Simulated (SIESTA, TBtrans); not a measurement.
# 9 atomic layers of Ge(001), Ge-terminated, between Au(100) leads (relaxed at zero bias, lead layers held): electron transport, part 2 of 2

Which level of theory is enough for the transmission of 9 atomic layers of Ge(001), Ge-terminated, between Au(100) leads (relaxed at zero bias, lead layers held)? The current runs along the third cell vector; the first and last atoms are layers of the leads.

SIESTA 5.4.2 and TBtrans 5.4.2; PBE, numerical atomic orbitals (DZP), PseudoDojo norm-conserving files converted to PSML; other levels are named step by step (the session's first sound run).

So far, conductance (G₀): step 5 (transmission at zero bias, case PBE, DZP, periodic) 0.278. Also open channels of the lead: step 5 1.92.

### 6. The junction at zero bias, case basis SZP

This step: PBE, numerical atomic orbitals (SZP), PseudoDojo norm-conserving files converted to PSML; periodic run of the junction (SIESTA 5.4.2).

Changed here: basis SZP. A smaller basis is cheaper as a rule and a larger one more complete; the conductance shows what that is worth. The electrode was run again at this level first.

DEV.fdf reads:

```
SystemLabel DEV
NumberOfAtoms 35
NumberOfSpecies 2
%block ChemicalSpeciesLabel
  1 79 Au
  2 32 Ge
%endblock ChemicalSpeciesLabel
LatticeConstant 1.0 Ang
%block LatticeVectors
  4.170000 0.000000 0.000000
  0.000000 4.170000 0.000000
  0.000000 0.000000 39.531663
%endblock LatticeVectors
AtomicCoordinatesFormat Ang
%block AtomicCoordinatesAndAtomicSpecies
  0.000000 0.000000 1.042500 1
  2.085000 2.085000 1.042500 1
  2.085000 0.000000 3.127500 1
  0.000000 2.085000 3.127500 1
  0.000000 0.000000 5.212500 1
  2.085000 2.085000 5.212500 1
  2.085000 0.000000 7.297500 1
  0.000000 2.085000 7.297500 1
  0.000000 -0.000000 9.342425 1
  2.085000 2.085000 9.314581 1
  2.085000 0.000000 11.268085 1
  0.000000 2.085000 11.539775 1
  -0.000000 -0.000000 13.073664 2
  2.085000 0.000000 14.527784 2
  2.085000 2.085000 15.936977 2
  -0.000000 2.085000 17.331698 2
  -0.000000 0.000000 18.723386 2
  2.085000 0.000000 20.114588 2
  2.085000 2.085000 21.510099 2
  0.000000 2.085000 22.919722 2
  -0.000000 0.000000 24.376628 2
  2.085000 -0.000000 25.912327 1
  -0.000000 2.085000 26.186540 1
  0.000000 0.000000 28.124726 1
  2.085000 2.085000 28.153302 1
  2.085000 -0.000000 30.195326 1
  0.000000 2.085000 30.190812 1
  0.000000 0.000000 32.234163 1
  2.085000 2.085000 32.234163 1
  2.085000 0.000000 34.319163 1
  0.000000 2.085000 34.319163 1
  0.000000 0.000000 36.404163 1
  2.085000 2.085000 36.404163 1
  2.085000 0.000000 38.489163 1
  0.000000 2.085000 38.489163 1
%endblock AtomicCoordinatesAndAtomicSpecies
XC.Functional GGA
XC.Authors PBE
PAO.BasisSize SZP
PAO.EnergyShift 0.01 Ry
PAO.SplitNorm 0.15
Mesh.Cutoff 300 Ry
ElectronicTemperature 300 K
Spin non-polarized
MaxSCFIterations 200
SCF.MustConverge true
SCF.DM.Tolerance 0.0001
SCF.H.Tolerance 0.001 eV
SCF.Mixer.Method Pulay
SCF.Mixer.Weight 0.05
SCF.Mixer.History 10
WriteMullikenPop 1
%block kgrid.MonkhorstPack
  6 0 0 0.0
  0 6 0 0.0
  0 0 2 0.0
%endblock kgrid.MonkhorstPack
%block TS.Elecs
  Left
  Right
%endblock TS.Elecs
%block TS.Elec.Left
  HS ELEC.TSHS
  DM-init bulk
  chemical-potential Left
  semi-inf-direction -A3
  electrode-position 1
  bulk true
  Eta 0.0001 eV
  Out-of-core true
  tbt.Out-of-core false
%endblock TS.Elec.Left
%block TS.Elec.Right
  HS ELEC.TSHS
  DM-init bulk
  chemical-potential Right
  semi-inf-direction +A3
  electrode-position end -1
  bulk true
  Eta 0.0001 eV
  Out-of-core true
  tbt.Out-of-core false
%endblock TS.Elec.Right
%block TS.ChemPots
  Left
  Right
%endblock TS.ChemPots
%block TS.ChemPot.Left
  mu V/2
  contour.eq
    begin
      C-Left
      T-Left
    end
%endblock TS.ChemPot.Left
%block TS.Contour.C-Left
  part circle
  from -130.0 eV + V/2 to -10 kT + V/2
  points 40
  method g-legendre
%endblock TS.Contour.C-Left
%block TS.Contour.T-Left
  part tail
  from prev to inf
  points 10
  method g-fermi
%endblock TS.Contour.T-Left
%block TS.ChemPot.Right
  mu -V/2
  contour.eq
    begin
      C-Right
      T-Right
    end
%endblock TS.ChemPot.Right
%block TS.Contour.C-Right
  part circle
  from -130.0 eV - V/2 to -10 kT - V/2
  points 40
  method g-legendre
%endblock TS.Contour.C-Right
%block TS.Contour.T-Right
  part tail
  from prev to inf
  points 10
  method g-fermi
%endblock TS.Contour.T-Right
TS.Elecs.Neglect.Principal true
TS.Contours.Eq.Pole 2.5 eV
%block TS.Contours.nEq
  neq
%endblock TS.Contours.nEq
%block TS.Contour.nEq.neq
  part line
  from -|V|/2 - 5 kT to |V|/2 + 5 kT
  delta 0.02 eV
  method mid-rule
%endblock TS.Contour.nEq.neq
Diag.ParallelOverK true
SaveElectrostaticPotential true
DM.UseSaveDM true
SolutionMethod diagon
TS.HS.Save true
```

Run with:

```bash
$ OMP_NUM_THREADS=1 mpirun -n 4 siesta DEV.fdf > szp.scf0.out
```

Run time: 2.8 min. Hardware: 4 MPI ranks of Arm Neoverse V1, shared host; peak memory 1.2 GiB.

Numbers from this step:

* free energy: -126668.0154 eV
* Fermi energy: -2.186 eV
* orbitals: 464
* lead step: -0.02427 eV

Counted from each run's Fermi level, the end layer's on-site energies lie 0.024 eV from those of the bulk electrode, a small step on average. The largest force on an atom between the electrode layers is 0.53 eV/Å.

### 7. T(E) at 0 V, case basis SZP

This step: PBE, numerical atomic orbitals (SZP), PseudoDojo norm-conserving files converted to PSML; Hamiltonian of the periodic cell between leads' self-energies (TBtrans 5.4.2).

TBT.fdf reads:

```
TS.Voltage 0 eV
TBT.HS DEV.TSHS
%block TBT.k
  12 0 0 0.0
  0 12 0 0.0
  0 0 1 0.0
%endblock TBT.k
%block TBT.Contour.line
  from -1.02 eV to 1.02 eV
  delta 0.04 eV
  method mid-rule
%endblock TBT.Contour.line
TBT.T.Bulk true
TBT.DOS.Gf true
TBT.T.Eig 0
TBT.Elecs.Eta 0.0001 eV
%include DEV.fdf
```

Run with:

```bash
$ OMP_NUM_THREADS=1 mpirun -n 4 tbtrans TBT.fdf > szp.tbt0.out
```

Wall time 2.1 min (4 MPI ranks); peak memory 0.2 GiB.

This step gave:

```
transmission at the Fermi level : 0.2805
open channels of the lead       : 1.868
conductance                     : 0.2749 G₀
conductance per area            : 1.22e14 S/m²
```

One spin. Table of transmission by energy, zero at the Fermi level:

| energy (eV) | transmission |
| --- | --- |
| -1.000 | 0.309 |
| -0.960 | 0.304 |
| -0.880 | 0.256 |
| -0.840 | 0.229 |
| -0.800 | 0.228 |
| -0.720 | 0.238 |
| -0.680 | 0.235 |
| -0.640 | 0.230 |
| -0.560 | 0.221 |
| -0.520 | 0.212 |
| -0.440 | 0.214 |
| -0.400 | 0.212 |
| -0.360 | 0.206 |
| -0.280 | 0.213 |
| -0.240 | 0.225 |
| -0.200 | 0.237 |
| -0.120 | 0.257 |
| -0.080 | 0.266 |
| -0.040 | 0.274 |
| 0.000 | 0.280 |
| 0.040 | 0.274 |
| 0.080 | 0.267 |
| 0.120 | 0.274 |
| 0.200 | 0.300 |
| 0.240 | 0.307 |
| 0.280 | 0.298 |
| 0.360 | 0.298 |
| 0.400 | 0.304 |
| 0.440 | 0.313 |
| 0.520 | 0.326 |
| 0.560 | 0.340 |
| 0.640 | 0.365 |
| 0.680 | 0.366 |
| 0.720 | 0.338 |
| 0.800 | 0.360 |
| 0.840 | 0.371 |
| 0.880 | 0.379 |
| 0.960 | 0.420 |
| 1.000 | 0.396 |

The conductance is 0.275 G0, 0.99 % under that of the case PBE, DZP, periodic. Per area that is a resistance of 0.00816 Ω µm², or 6.97 fΩ m² once the contact resistance of the lead's 1.885 channels (thermal mean) is taken off.

### 8. The ladder of levels

This step: transmission of one junction over levels of basis, functional and code, with cost (SIESTA post-processed).

The levels are set side by side. They share one geometry, unless a row names other leads, so they differ by the settings that each row names.

Times from shared hosts. Ladder, by row:

| level | program | T at E_F, sum over listed spins | conductance (G0) | r.m.s. of T(E) from the first row | core-minutes, all zero-bias steps |
| --- | --- | --- | --- | --- | --- |
| PBE, DZP, periodic | TBtrans | 0.2816 | 0.2777 | 0 | 53.47 |
| basis SZP | TBtrans | 0.2805 | 0.2749 | 0.01384 | 20.27 |

1e-10 stands for smaller values and for energies where a level's lead has no channel. Transmission against energy, zero at the Fermi level:

| energy (eV) | PBE, DZP, periodic | basis SZP |
| --- | --- | --- |
| -1.000 | 0.307 | 0.309 |
| -0.920 | 0.309 | 0.275 |
| -0.800 | 0.227 | 0.228 |
| -0.720 | 0.244 | 0.238 |
| -0.600 | 0.230 | 0.225 |
| -0.520 | 0.213 | 0.212 |
| -0.440 | 0.210 | 0.214 |
| -0.320 | 0.205 | 0.205 |
| -0.240 | 0.222 | 0.225 |
| -0.160 | 0.247 | 0.249 |
| -0.040 | 0.274 | 0.274 |
| 0.000 | 0.282 | 0.280 |
| 0.040 | 0.283 | 0.274 |
| 0.160 | 0.295 | 0.282 |
| 0.240 | 0.315 | 0.307 |
| 0.320 | 0.311 | 0.295 |
| 0.440 | 0.324 | 0.313 |
| 0.520 | 0.335 | 0.326 |
| 0.600 | 0.366 | 0.356 |
| 0.720 | 0.365 | 0.338 |
| 0.800 | 0.385 | 0.360 |
| 0.920 | 0.424 | 0.394 |
| 0.960 | 0.440 | 0.420 |
| 1.000 | 0.428 | 0.396 |

### 9. Outcome

| Property | Result |
| --- | --- |
| conductance, PBE, DZP, periodic | 0.278 G₀ |
| conductance, basis SZP | 0.275 G₀ |
| largest force component left on a free atom in the relaxation shown, at its settings | 0.0994 eV/Å |

The conductance is 0.278 G0 by PBE, DZP, periodic and spans 0.275 (basis SZP) to 0.278 G0 (PBE, DZP, periodic) over the 2 levels of the ladder counted here; side tests aren't counted. So the choice hardly matters here. In the case PBE, DZP, periodic the junction passes 14 % of what the lead's channels allow. Among rungs that give a conductance the cost spans 20 to 53 core-minutes on shared hosts, where costs within about 30 % count as alike and the number of cycles enters too; among the ladder's rungs the cheapest within 10 % of the conductance by PBE, DZP, periodic is basis SZP, a match at the Fermi level that need not hold over the whole curve. The transverse mesh and the energy step were not refined, so the conductance is not shown to be converged. The barrier is strained to the lead's lattice, with one termination and registry; semilocal functionals give it too small a gap. Spin-orbit coupling is left out. Of the session's 8 records, 1 is not shown: repeated electrode runs and relaxations, cycles of the same form as earlier ones, some side tests of settings, or summaries that rest on unsound runs.

[Logs are printed without paths, hosts, clocks, repeated set-up lines and the standing remarks that a program may print on its own settings, such as how far it seeks lower states.]

[Hosts, paths, dates, database ids (printed as entryN), source tags and the programs' standing remarks are cut or masked in the printed files.]
